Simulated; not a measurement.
# linear Cr chain: one chain at several levels of theory, part 2 of 4

Aim: how far do the period, the moment and the conductance of the linear Cr chain depend on the functional, the datasets and spin-orbit coupling, and at what cost?

DFT PBE, plane waves, PAW; relaxation of a chain's period (the session's first sound run).

So far. Step 2 (Relaxation of atoms and period, level PBE, cutoff 420 …): The cell's length comes to 2.777 Å with an absolute moment of 5.08 μB a cell.

### Step 3. The wire at its relaxed period, level PBE, k-mesh 1×1×29

This step: DFT PBE, plane waves, PAW; channels and complex bands of a perfect chain.

At the relaxed period the Bloch states of the perfect chain are found at each energy: those that move forward count the open channels, and those that decay describe how a disturbance dies away inside the wire itself. An energy step of 0.035 eV is under the 0.039 eV that the program asks for its thermal average at 300 K.

Input file input.yaml:

```yaml
crystal:
  lattice:
    - [7.5, 0.0, 0.0]
    - [0.0, 7.5, 0.0]
    - [0.0, 0.0, 2.7769400896]
  atoms:
    - { symbol: Cr, position: [0.5, 0.5, 0.0], spin: 4.18 }
magnetization:
  spin_polarized: true
kpoints:
  mp_grid: { grid: [1, 1, 29] }
  band_path: { path: ["Γ", Z], npoints: 60 }
scf:
  occupations: { method: fermi_dirac, width: 0.05 }
hamiltonian:
  xc: pbe
output:
  transmission:
    e_range: [-2, 2]
    de: 0.035
    kmesh: [1, 1]
    reduced_basis: true
    leads: [[0, 0]]
  dos: { projected: true, e_range: [-6, 4] }
  write_potential: true
  write_density: true
  volumetric_format: npy
  elf: true
```

Run with:

```sh
dft run input.yaml --threads 4 --pin off --max-ram 8192MiB --backend cpu --events-out ev --progress --plain --runs-dir out
```

Numbers of over 12 decimals in the logs are rounded to 6 here.

The program printed:

```text
[...]
Crystal: 1 atoms, lattice volume = 156.203 Å³
Basis set: ecut = 420 eV, 3105 PW (Γ)
Bands: 14, of which v1, the nominal top of the filled ones, is band 7 counted from 1 (6 counted from 0)
Symmetry: 16 space group operations
[...]
k-points: 15 of 29
[...]
Starting moments: Σ|m| = 4.18 μB on 1 of 1 site
[...]
SCF iter   8: F=-3374.334595 eV  HF=-3374.334595 eV  |F-HF|=2.33e-10  |Δ(HF+E_count)|=   6.87e-8  Δρ=3.51e-7 (↑3.51e-7 ↓3.15e-7)  dr2=4.02e-10  dr2_m=1.02e-10  M=5.092 μB ∫|m|=5.093 μB  ethr=5.52e-11  ⟨swp⟩=1.8  Hψ=1449  notcnv=0
SCF 1 converged in 8 iterations: F = -3374.334595 eV  dr2 = 4.02e-10
[...]
transmission: 8 of 48 steps passed
transmission: 12 of 48 steps passed
[...]
transmission: 48 of 48 steps passed
WARN: The output density's exchange-correlation potential varies sharply where the density is thin. Do not read a vacuum level from v_tot or v_xc, or from such a field of the output density. On a cell that repeats whose density bears no net charge and no dipole along the vacuum's axis use v_es (v_loc + v_h of the components); under efield.dipole_correction with no amplitude use v_es + v_field, which holds any externa [...]
NSCF: frozen V_eff on 61 k-points
SCF converged after 8 iterations
Magnetization: 5.0923 μB (9.5461 up, 4.4539 down)
Absolute magnetization: 5.0927 μB (∫|ρ↑−ρ↓|, with the PAW one-centre terms)
[...]
Per-site moments (μB) at R_I (Å): [(4.184440, 1.14548778696)]
Free energy (F): -3374.334595 eV
[...]
Internal energy: -3374.323111 eV  (E = F + TS)
E sigma→0 (E₀):  -3374.328853 eV
Entropy (-TS):   -0.011484 eV (-11.484 meV/atom)
Fermi energy:    -2.012180 eV
[...]
--- Band table (eV; the first three rows and the last of 30) ---
  k-point 0 ↑: bands = [... 3 lower, -45.4776, -5.2694, -3.3412, -2.8972, -2.8869, -1.9358, -1.9358, -0.4584, ... 3 higher]
  k-point 1 ↑: bands = [... 3 lower, -45.4775, -5.2372, -3.3297, -2.8927, -2.8825, -1.9765, -1.9765, -0.4062, ... 3 higher]
  k-point 2 ↑: bands = [... 3 lower, -45.4768, -5.1411, -3.2956, -2.8794, -2.8698, -2.0848, -2.0848, -0.2630, ... 3 higher]
  k-point 14 ↓: bands = [... 3 lower, -41.2828, -0.3105, -0.3105, 1.0544, 1.3053, 1.3496, 1.3608, 4.6119, ... 3 higher]
--- Transmission ---
  basis      : 497 plane waves across, 4 finite elements along
  points     : 1, standing for a mesh of 1 x 1
  filling    : by the input's occupations and mesh, since the crystals that have channels conduct as metals do. If one of these is a semiconductor, that mesh has misplaced its level
  energies   : 115 from -2.000000 to 1.990000 eV about the Fermi level, 0.035000 eV apart; the leads are filled to 0.000000 eV, and channels, transmission and decay are at -0.005000 eV
  crystal 0  : Cr1, at the sites [0, 0], period 2.7769 Å: whole cells are its period
    offset         : up to 0.0000 Å between an atom of the period and one for which it stands
    filled         : 2.1 meV over the level at which it is neutral
    channels       : 3.000000e0 up, 1.000000e0 down
    conductance    : 2.6866e14 S/m² at 300 K; may be off by some 0.0 % by where its bands' edges are placed, 0.2 % from the distance to neutral
```

The job ended after 16 s (4 threads of Intel Xeon 6975P-C (Granite Rapids), shared host; peak memory 0.57 GiB).

Numbers from this step:

| Property | Result |
| --- | --- |
| energy at zero smearing | -3374.3289 eV |
| total moment | 5.092 μB |
| absolute moment | 5.093 μB |
| channels at the energy nearest the Fermi level, spin up | 3 |
| channels at the energy nearest the Fermi level, spin down | 1 |
| conductance of the lead as this run defines it | 1.950 G₀ |
| band gap | 0 eV |

Table of open channels of the lead by energy, zero at the Fermi level:

```tsv
energy (eV)	spin up	spin down
-2.000	1	0
-1.790	1	0
-1.615	1	0
-1.405	3	0
-1.195	4	1
-0.985	4	1
-0.810	6	1
-0.600	6	1
-0.390	4	1
-0.215	3	1
-0.005	3	1
0.205	1	1
0.415	1	1
0.590	1	1
0.800	1	1
1.010	1	1
1.185	1	1
1.395	1	1
1.605	3	1
1.815	2	4
```

Spin up; the slowest values at each energy, most degenerate partners merged, listed up to 1.5 1/Å. Im kz of the slowest decaying states against energy, zero at the Fermi level:

```tsv
energy (eV)	decay 1 (Å⁻¹)	decay 2 (Å⁻¹)	decay 3 (Å⁻¹)	decay 4 (Å⁻¹)
-2.000	0.453	0.558	0.949	0.974
-1.790	0.333	0.470	0.882	0.905
-1.615	0.171	0.376	0.816	0.838
-1.405	0.198	0.718	0.739	1.14
-1.195	0.583	0.603	1.12	1.16
-0.985	0.353	0.377	1.10	1.13
-0.810	1.08	1.11	1.28	1.44
-0.600	1.06	1.08	1.25	1.42
-0.390	0.361	0.365	1.05	1.05
-0.215	0.104	0.554	0.557	1.03
-0.005	0.305	0.692	0.695	0.997
0.205	0.129	0.407	0.790	0.792
0.415	0.189	0.479	0.865	0.866
0.590	0.211	0.528	0.906	0.917
0.800	0.218	0.576	0.872	0.951
1.010	0.207	0.617	0.836	0.938
1.185	0.183	0.647	0.804	0.927
1.395	0.129	0.679	0.765	0.915
1.605	0.707	0.724	0.904	0.921
1.815	0.0338	0.680	0.733	0.884
```

Spin down; the slowest values at each energy, most degenerate partners merged, listed up to 1.5 1/Å. Im kz of the slowest decaying states against energy, zero at the Fermi level:

```tsv
energy (eV)	decay 1 (Å⁻¹)	decay 2 (Å⁻¹)	decay 3 (Å⁻¹)	decay 4 (Å⁻¹)
-2.0000	0.374	0.995	1.15	1.26
-1.7550	0.304	0.963	1.12	1.24
-1.5100	0.210	0.930	1.09	1.21
-1.2650	0.895	1.05	1.18	1.18
-0.9850	0.854	1.01	1.15	1.15
-0.7400	0.816	0.975	1.12	1.12
-0.4950	0.775	0.933	1.08	1.09
-0.2500	0.732	0.888	1.05	1.06
-0.0050	0.686	0.840	1.01	1.03
0.2400	0.636	0.786	0.975	0.993
0.4850	0.580	0.726	0.934	0.959
0.7650	0.508	0.647	0.884	0.918
1.0100	0.432	0.565	0.836	0.881
1.2550	0.336	0.461	0.783	0.842
1.5000	0.192	0.315	0.723	0.801
1.7450	0.653	0.758	0.758	0.867
```

Electronic bands along the path, in eV, zero at the Fermi level:

```tsv
point	up 7	up 8	up 9	up 10	down 5	down 6	down 7	down 8
Γ	-0.89	-0.87	0.08	0.08	-1.29	1.61	2.59	2.71
halfway	-0.94	-0.81	-0.69	-0.69	0.21	2.24	2.24	2.48
Z	-0.50	-0.50	-0.24	1.77	1.70	1.70	3.12	3.30
```

Spin density in the ca plane at fractional y = 0.500, with atoms of Cr within 0.2 Å of it.

Values in e/Å³, 24 rows by 14 columns, each cell a mean:
```
0.0 0.0 0.0 0.0 0.0 0.0 0.0 0.0 0.0 0.0 0.0 0.0 0.0 0.0
0.0 0.0 0.0 0.0 0.0 0.0 0.0 0.0 0.0 0.0 0.0 0.0 0.0 0.0
0.0 0.0 0.0 0.0 0.0 0.0 0.0 0.0 0.0 0.0 0.0 0.0 0.0 0.0
0.0 0.0 0.0 0.0 0.0 0.0 0.0 0.0 0.0 0.0 0.0 0.0 0.0 0.0
0.0 0.0 0.0 0.0 0.0 0.0 0.0 0.0 0.0 0.0 0.0 0.0 0.0 0.0
0.0 0.0 0.0 0.0 0.0 0.0 0.0 0.0 0.0 0.0 0.0 0.0 0.0 0.0
0.0 0.0 0.0 0.0 0.0 0.0 0.0 0.0 0.0 0.0 0.0 0.0 0.0 0.0
0.1 0.1 0.1 0.1 0.0 0.0 0.0 0.0 0.0 0.0 0.0 0.1 0.1 0.1
0.3 0.2 0.2 0.1 0.1 0.1 0.0 0.0 0.0 0.1 0.1 0.1 0.2 0.2
0.9 0.8 0.5 0.3 0.2 0.1 0.1 0.1 0.1 0.1 0.2 0.3 0.5 0.8
3.3 2.7 1.5 0.7 0.3 0.1 0.1 0.1 0.1 0.1 0.3 0.7 1.5 2.7
5.9 4.7 2.5 1.1 0.4 0.2 0.1 0.1 0.1 0.2 0.4 1.1 2.5 4.7
4.3 3.4 1.9 0.8 0.3 0.2 0.1 0.1 0.1 0.2 0.3 0.8 1.9 3.4
1.6 1.3 0.8 0.4 0.2 0.1 0.1 0.1 0.1 0.1 0.2 0.4 0.8 1.3
0.4 0.3 0.2 0.2 0.1 0.1 0.1 0.0 0.1 0.1 0.1 0.2 0.2 0.3
0.1 0.1 0.1 0.1 0.1 0.0 0.0 0.0 0.0 0.0 0.1 0.1 0.1 0.1
0.0 0.0 0.0 0.0 0.0 0.0 0.0 0.0 0.0 0.0 0.0 0.0 0.0 0.0
0.0 0.0 0.0 0.0 0.0 0.0 0.0 0.0 0.0 0.0 0.0 0.0 0.0 0.0
0.0 0.0 0.0 0.0 0.0 0.0 0.0 0.0 0.0 0.0 0.0 0.0 0.0 0.0
0.0 0.0 0.0 0.0 0.0 0.0 0.0 0.0 0.0 0.0 0.0 0.0 0.0 0.0
0.0 0.0 0.0 0.0 0.0 0.0 0.0 0.0 0.0 0.0 0.0 0.0 0.0 0.0
0.0 0.0 0.0 0.0 0.0 0.0 0.0 0.0 0.0 0.0 0.0 0.0 0.0 0.0
0.0 0.0 0.0 0.0 0.0 0.0 0.0 0.0 0.0 0.0 0.0 0.0 0.0 0.0
0.0 0.0 0.0 0.0 0.0 0.0 0.0 0.0 0.0 0.0 0.0 0.0 0.0 0.0
```
Columns run along c (2.8 Å), rows up along a (7.5 Å). Atoms in or near the plane, at fractional coordinates: Cr at (0.00, 0.50).

Valence density in the ca plane at fractional y = 0.500, with atoms of Cr within 0.2 Å of it. It is the smooth field of the valence electrons, not physical close to the nuclei.

Ten steps, logarithmic in the rise over the least value, from '0' (0 e/Å³) to '9' (21 e/Å³), each cell a mean:
```
00000000000000
00000000000000
00000000000000
00000000000000
00000000000000
00000000000000
00000000000000
00000000000000
22111000001112
55421111111245
88753111113578
99863211123689
98753211123578
76532111112356
33211000001123
11100000000011
00000000000000
00000000000000
00000000000000
00000000000000
00000000000000
00000000000000
00000000000000
00000000000000
```
Columns run along c (2.8 Å), rows up along a (7.5 Å). Atoms in or near the plane, at fractional coordinates: Cr at (0.00, 0.50).

ELF in the ca plane at fractional y = 0.500, with atoms of Cr within 0.2 Å of it. It is the smooth field of the valence electrons, not physical close to the nuclei.

Values, 24 rows by 14 columns, each cell a mean:
```
0.04 0.04 0.03 0.02 0.02 0.01 0.01 0.01 0.01 0.01 0.02 0.02 0.03 0.04
0.07 0.07 0.06 0.04 0.03 0.03 0.02 0.02 0.02 0.03 0.03 0.04 0.06 0.07
0.12 0.12 0.11 0.09 0.07 0.06 0.05 0.05 0.05 0.06 0.07 0.09 0.11 0.12
0.18 0.18 0.16 0.15 0.13 0.11 0.10 0.10 0.10 0.11 0.13 0.15 0.16 0.18
0.24 0.24 0.23 0.22 0.20 0.18 0.17 0.17 0.17 0.18 0.20 0.22 0.23 0.24
0.30 0.29 0.29 0.28 0.27 0.27 0.27 0.27 0.27 0.27 0.27 0.28 0.29 0.29
0.29 0.29 0.29 0.30 0.31 0.33 0.35 0.36 0.35 0.33 0.31 0.30 0.29 0.29
0.25 0.24 0.24 0.25 0.28 0.34 0.41 0.44 0.41 0.34 0.28 0.25 0.24 0.24
0.29 0.27 0.22 0.19 0.21 0.28 0.39 0.45 0.39 0.28 0.21 0.19 0.22 0.27
0.57 0.53 0.41 0.26 0.17 0.21 0.34 0.42 0.34 0.21 0.17 0.26 0.41 0.53
0.85 0.81 0.71 0.50 0.27 0.18 0.28 0.38 0.28 0.18 0.27 0.50 0.71 0.81
0.94 0.92 0.84 0.65 0.36 0.19 0.25 0.35 0.25 0.19 0.36 0.65 0.84 0.92
0.90 0.87 0.77 0.57 0.31 0.18 0.27 0.36 0.27 0.18 0.31 0.57 0.77 0.87
0.70 0.66 0.53 0.34 0.20 0.19 0.32 0.41 0.32 0.19 0.20 0.34 0.53 0.66
0.37 0.33 0.26 0.19 0.18 0.26 0.38 0.45 0.38 0.26 0.18 0.19 0.26 0.33
0.24 0.23 0.22 0.22 0.26 0.32 0.41 0.45 0.41 0.32 0.26 0.22 0.22 0.23
0.27 0.27 0.27 0.28 0.31 0.35 0.38 0.39 0.38 0.35 0.31 0.28 0.27 0.27
0.30 0.30 0.30 0.29 0.29 0.29 0.30 0.30 0.30 0.29 0.29 0.29 0.30 0.30
0.27 0.26 0.26 0.24 0.23 0.22 0.21 0.21 0.21 0.22 0.23 0.24 0.26 0.26
0.21 0.20 0.19 0.17 0.15 0.13 0.12 0.12 0.12 0.13 0.15 0.17 0.19 0.20
0.14 0.14 0.13 0.11 0.09 0.08 0.07 0.07 0.07 0.08 0.09 0.11 0.13 0.14
0.09 0.09 0.07 0.06 0.05 0.04 0.03 0.03 0.03 0.04 0.05 0.06 0.07 0.09
0.05 0.04 0.04 0.03 0.02 0.02 0.01 0.01 0.01 0.02 0.02 0.03 0.04 0.04
0.03 0.03 0.02 0.02 0.01 0.01 0.01 0.01 0.01 0.01 0.01 0.02 0.02 0.03
```
Columns run along c (2.8 Å), rows up along a (7.5 Å). Atoms in or near the plane, at fractional coordinates: Cr at (0.00, 0.50).

By hand: the program gives 2.6866 × 10^14 S/m² over the cell's cross-section of 56.25 Å² = 5.625 × 10^-19 m², so one cell conducts 1.511 × 10^-4 S. Divided by G0 = 2e²/h = 7.748 × 10^-5 S this is 1.95 G0, a resistance of 6.62 kΩ.

At the computed energy nearest the Fermi level there are 3 spin-up and 1 spin-down channels, and the thermal average gives 1.95 G₀.

### Step 4. The relaxed wire

This step: DFT RPBE, plane waves, PAW; relaxation of a chain's period.

The relaxation is repeated under another functional. RPBE strengthens the exchange enhancement and tends to longer, weaker bonds than PBE.

input.yaml, the sections that differ from step 3:

```yaml
crystal:
  lattice:
    - [7.5, 0.0, 0.0]
    - [0.0, 7.5, 0.0]
    - [0.0, 0.0, 2.5854]
  atoms:
    - { symbol: Cr, position: [0.5, 0.5, 0.0], spin: 5.0 }
kpoints:
  mp_grid: { grid: [1, 1, 31] }
hamiltonian:
  xc: rpbe
relax:
  cell: { fix: [a, b, alpha, beta, gamma] }
  max_steps: 60
# magnetization, scf: as in step 3
# output: removed
```

The program printed:

```text
[...]
Crystal: 1 atoms, lattice volume = 145.429 Å³
Basis set: ecut = 420 eV, 2857 PW (Γ), exchange–correlation on 108×108×36 points (8 copies of the dense FFT grid, shifted against one another)
Bands: 14, of which v1, the nominal top of the filled ones, is band 7 counted from 1 (6 counted from 0)
Symmetry: 16 space group operations
[...]
-0.191267       0.000000       0.000000
        0.000000      -0.191267       0.000000
        0.000000       0.000000       0.012349
  P = ⅓ Tr σ = -0.1234 GPa (-1.234 kbar)
--- Relaxed structure (5 steps of the walk, 5 accepted, 2 SCFs on fresh bases) ---
[...]
cell:  # Å, volume = 159.3593 Å³
    - [7.5, 0.0, 0.0]
    - [0.0, 7.5, 0.0]
    - [0.0, 0.0, 2.833055]
  atoms:
    - { symbol: Cr, position: [0.5, 0.5, 0.0] }
[key lines of the parts left out:]
SCF converged after 12 iterations
Magnetization: 5.1254 μB (9.5627 up, 4.4373 down)
Free energy (F): -3379.343796 eV
Fermi energy:    -2.002882 eV
```

Run time: 6.8 s. Hardware: 4 threads; peak memory 0.49 GiB; 17 s of CPU time.

Step by step:

```tsv
step	energy less that of the first step (eV)	largest force component (eV/Å)	pressure (GPa)	volume (Å³)
1	0.0000	0.0000	0.78	145.43
2	-0.0772	0.0000	0.25	152.06
3	-0.0979	0.0000	-0.03	156.82
4	-0.0997	0.0000	-0.14	159.01
5*	-0.1020	0.0000	-0.11	159.01
6	-0.1021	0.0000	-0.12	159.36
7*	-0.1021	0.0000	-0.12	159.36
```

Relaxation steps marked * repeat the geometry before them on a plane-wave basis chosen anew for their cell, so energy and pressure can jump there.

```tsv
cell as run	before	after	change
c (Å)	2.585	2.833	+9.6 %
```

The relaxed structure:

```xyz
1
Lattice="7.5000 0.0000 0.0000 0.0000 7.5000 0.0000 0.0000 0.0000 2.8331" Properties=species:S:1:pos:R:3
Cr    3.7500    3.7500    0.0000
```

The cell's length comes to 2.833 Å, +2.0 % against the first run, with an absolute moment of 5.13 μB a cell.

### Step 5. The perfect wire, level RPBE, k-mesh 1×1×29

This step: DFT RPBE, plane waves, PAW; channels and complex bands of a perfect chain.

The channels are counted again under RPBE, at the period that it gave.

input.yaml, the sections that differ from step 4:

```yaml
crystal:
  lattice:
    - [7.5, 0.0, 0.0]
    - [0.0, 7.5, 0.0]
    - [0.0, 0.0, 2.8330550295]
  atoms:
    - { symbol: Cr, position: [0.5, 0.5, 0.0], spin: 4.25 }
kpoints:
  mp_grid: { grid: [1, 1, 29] }
  band_path: { path: ["Γ", Z], npoints: 60 }
output:
  transmission:
    e_range: [-2, 2]
    de: 0.035
    kmesh: [1, 1]
    reduced_basis: true
    leads: [[0, 0]]
  dos: { projected: true, e_range: [-6, 4] }
# magnetization, scf, hamiltonian: as in step 4
# relax: removed
```

The program printed:

```text
[...]
Crystal: 1 atoms, lattice volume = 159.359 Å³
Basis set: ecut = 420 eV, 3129 PW (Γ)
Bands: 14, of which v1, the nominal top of the filled ones, is band 7 counted from 1 (6 counted from 0)
Symmetry: 16 space group operations
[...]
k-points: 15 of 29
[...]
Starting moments: Σ|m| = 4.25 μB on 1 of 1 site
[...]
--- Transmission ---
  basis      : 497 plane waves across, 4 finite elements along
  points     : 1, standing for a mesh of 1 x 1
[...]
crystal 0  : Cr1, at the sites [0, 0], period 2.8331 Å: whole cells are its period
[...]
filled         : 0.3 meV over the level at which it is neutral
    channels       : 3.000000e0 up, 1.000000e0 down
[...]
[key lines of the parts left out:]
SCF converged after 8 iterations
Magnetization: 5.1047 μB (9.5524 up, 4.4476 down)
Free energy (F): -3379.345315 eV
Fermi energy:    -1.994086 eV
```

The job ended after 11 s (4 threads; peak memory 0.52 GiB; 30 s of CPU time).

Table of open channels of the lead by energy, zero at the Fermi level:

```tsv
energy (eV)	spin up	spin down
-2.000	1	0
-1.790	1	0
-1.615	1	0
-1.405	3	0
-1.195	4	0
-0.985	4	1
-0.810	6	1
-0.600	6	1
-0.390	4	1
-0.215	3	1
-0.005	3	1
0.205	1	1
0.415	1	1
0.590	1	1
0.800	1	1
1.010	1	1
1.185	1	1
1.395	1	1
1.605	1	1
1.815	2	2
```

At the computed energy nearest the Fermi level there are 3 spin-up and 1 spin-down channels, and the thermal average gives 1.92 G₀.

### Step 6. The relaxed wire

This step: DFT PBEsol, plane waves, PAW; relaxation of a chain's period.

The relaxation is repeated under another functional. PBEsol weakens PBE's gradient terms and usually lands between LDA and PBE.

input.yaml, the sections that differ from step 5:

```yaml
crystal:
  lattice:
    - [7.5, 0.0, 0.0]
    - [0.0, 7.5, 0.0]
    - [0.0, 0.0, 2.5854]
  atoms:
    - { symbol: Cr, position: [0.5, 0.5, 0.0], spin: 5.0 }
kpoints:
  mp_grid: { grid: [1, 1, 31] }
hamiltonian:
  xc: pbesol
relax:
  cell: { fix: [a, b, alpha, beta, gamma] }
  max_steps: 60
# magnetization, scf: as in step 5
# output: removed
```

The program printed:

```text
[...]
Crystal: 1 atoms, lattice volume = 145.429 Å³
Basis set: ecut = 420 eV, 2857 PW (Γ), exchange–correlation on 108×108×36 points (8 copies of the dense FFT grid, shifted against one another)
Bands: 14, of which v1, the nominal top of the filled ones, is band 7 counted from 1 (6 counted from 0)
Symmetry: 16 space group operations
[...]
-0.179299       0.000000       0.000000
        0.000000      -0.179299       0.000000
        0.000000       0.000000       0.033989
  P = ⅓ Tr σ = -0.1082 GPa (-1.082 kbar)
--- Relaxed structure (4 steps of the walk, 4 accepted, 1 SCFs on fresh bases) ---
[...]
cell:  # Å, volume = 153.6905 Å³
    - [7.5, 0.0, 0.0]
    - [0.0, 7.5, 0.0]
    - [0.0, 0.0, 2.732276]
  atoms:
    - { symbol: Cr, position: [0.5, 0.5, 0.0] }
[key lines of the parts left out:]
SCF converged after 11 iterations
Magnetization: 5.1215 μB (9.5607 up, 4.4393 down)
Free energy (F): -3345.236231 eV
Fermi energy:    -2.031633 eV
```

It took 3.9 s on 4 threads; peak memory 0.49 GiB; 11 s of CPU time.

Relaxation path:

```tsv
step	energy less that of the first step (eV)	largest force component (eV/Å)	pressure (GPa)	volume (Å³)
1	0.0000	0.0000	0.46	145.43
2	-0.0321	0.0000	0.13	149.67
3	-0.0407	0.0000	-0.07	152.86
4	-0.0410	0.0000	-0.12	153.69
5*	-0.0418	0.0000	-0.11	153.69
```

Relaxation steps marked * repeat the geometry before them on a plane-wave basis chosen anew for their cell, so energy and pressure can jump there.

```tsv
cell as run	before	after	change
c (Å)	2.585	2.732	+5.7 %
```

The relaxed structure:

```xyz
1
Lattice="7.5000 0.0000 0.0000 0.0000 7.5000 0.0000 0.0000 0.0000 2.7323" Properties=species:S:1:pos:R:3
Cr    3.7500    3.7500    0.0000
```

The cell's length comes to 2.732 Å, -1.6 % against the first run, with an absolute moment of 5.12 μB a cell.

### Step 7. The perfect wire, level PBEsol, k-mesh 1×1×30

This step: DFT PBEsol, plane waves, PAW; channels and complex bands of a perfect chain.

The channels are counted again under PBEsol, at the period that it gave.

input.yaml, the sections that differ from step 6:

```yaml
crystal:
  lattice:
    - [7.5, 0.0, 0.0]
    - [0.0, 7.5, 0.0]
    - [0.0, 0.0, 2.7322758386]
  atoms:
    - { symbol: Cr, position: [0.5, 0.5, 0.0], spin: 4.15 }
kpoints:
  mp_grid: { grid: [1, 1, 30] }
  band_path: { path: ["Γ", Z], npoints: 60 }
output:
  transmission:
    e_range: [-2, 2]
    de: 0.035
    kmesh: [1, 1]
    reduced_basis: true
    leads: [[0, 0]]
  dos: { projected: true, e_range: [-6, 4] }
# magnetization, scf, hamiltonian: as in step 6
# relax: removed
```

The program printed:

```text
[...]
Crystal: 1 atoms, lattice volume = 153.691 Å³
Basis set: ecut = 420 eV, 3057 PW (Γ)
Bands: 14, of which v1, the nominal top of the filled ones, is band 7 counted from 1 (6 counted from 0)
Symmetry: 16 space group operations
[...]
k-points: 16 of 30
[...]
Starting moments: Σ|m| = 4.15 μB on 1 of 1 site
[...]
--- Transmission ---
  basis      : 497 plane waves across, 4 finite elements along
  points     : 1, standing for a mesh of 1 x 1
[...]
crystal 0  : Cr1, at the sites [0, 0], period 2.7323 Å: whole cells are its period
[...]
filled         : 3.7 meV over the level at which it is neutral
    channels       : 3.000000e0 up, 1.000000e0 down
[...]
[key lines of the parts left out:]
SCF converged after 9 iterations
Magnetization: 5.1165 μB (9.5583 up, 4.4417 down)
Free energy (F): -3345.235035 eV
Fermi energy:    -2.008114 eV
```

Elapsed: 12 s, on 4 threads; peak memory 0.59 GiB.

At the computed energy nearest the Fermi level there are 3 spin-up and 1 spin-down channels, and the thermal average gives 1.96 G₀.

(Continued in part 3 of 4.)

[Logs are printed without paths, hosts, clocks, repeated set-up lines and the standing remarks that a program may print on its own settings, such as how far it seeks lower states.]

[Hosts, paths, dates, database ids (printed as entryN), source tags and the programs' standing remarks are cut or masked in the printed files.]
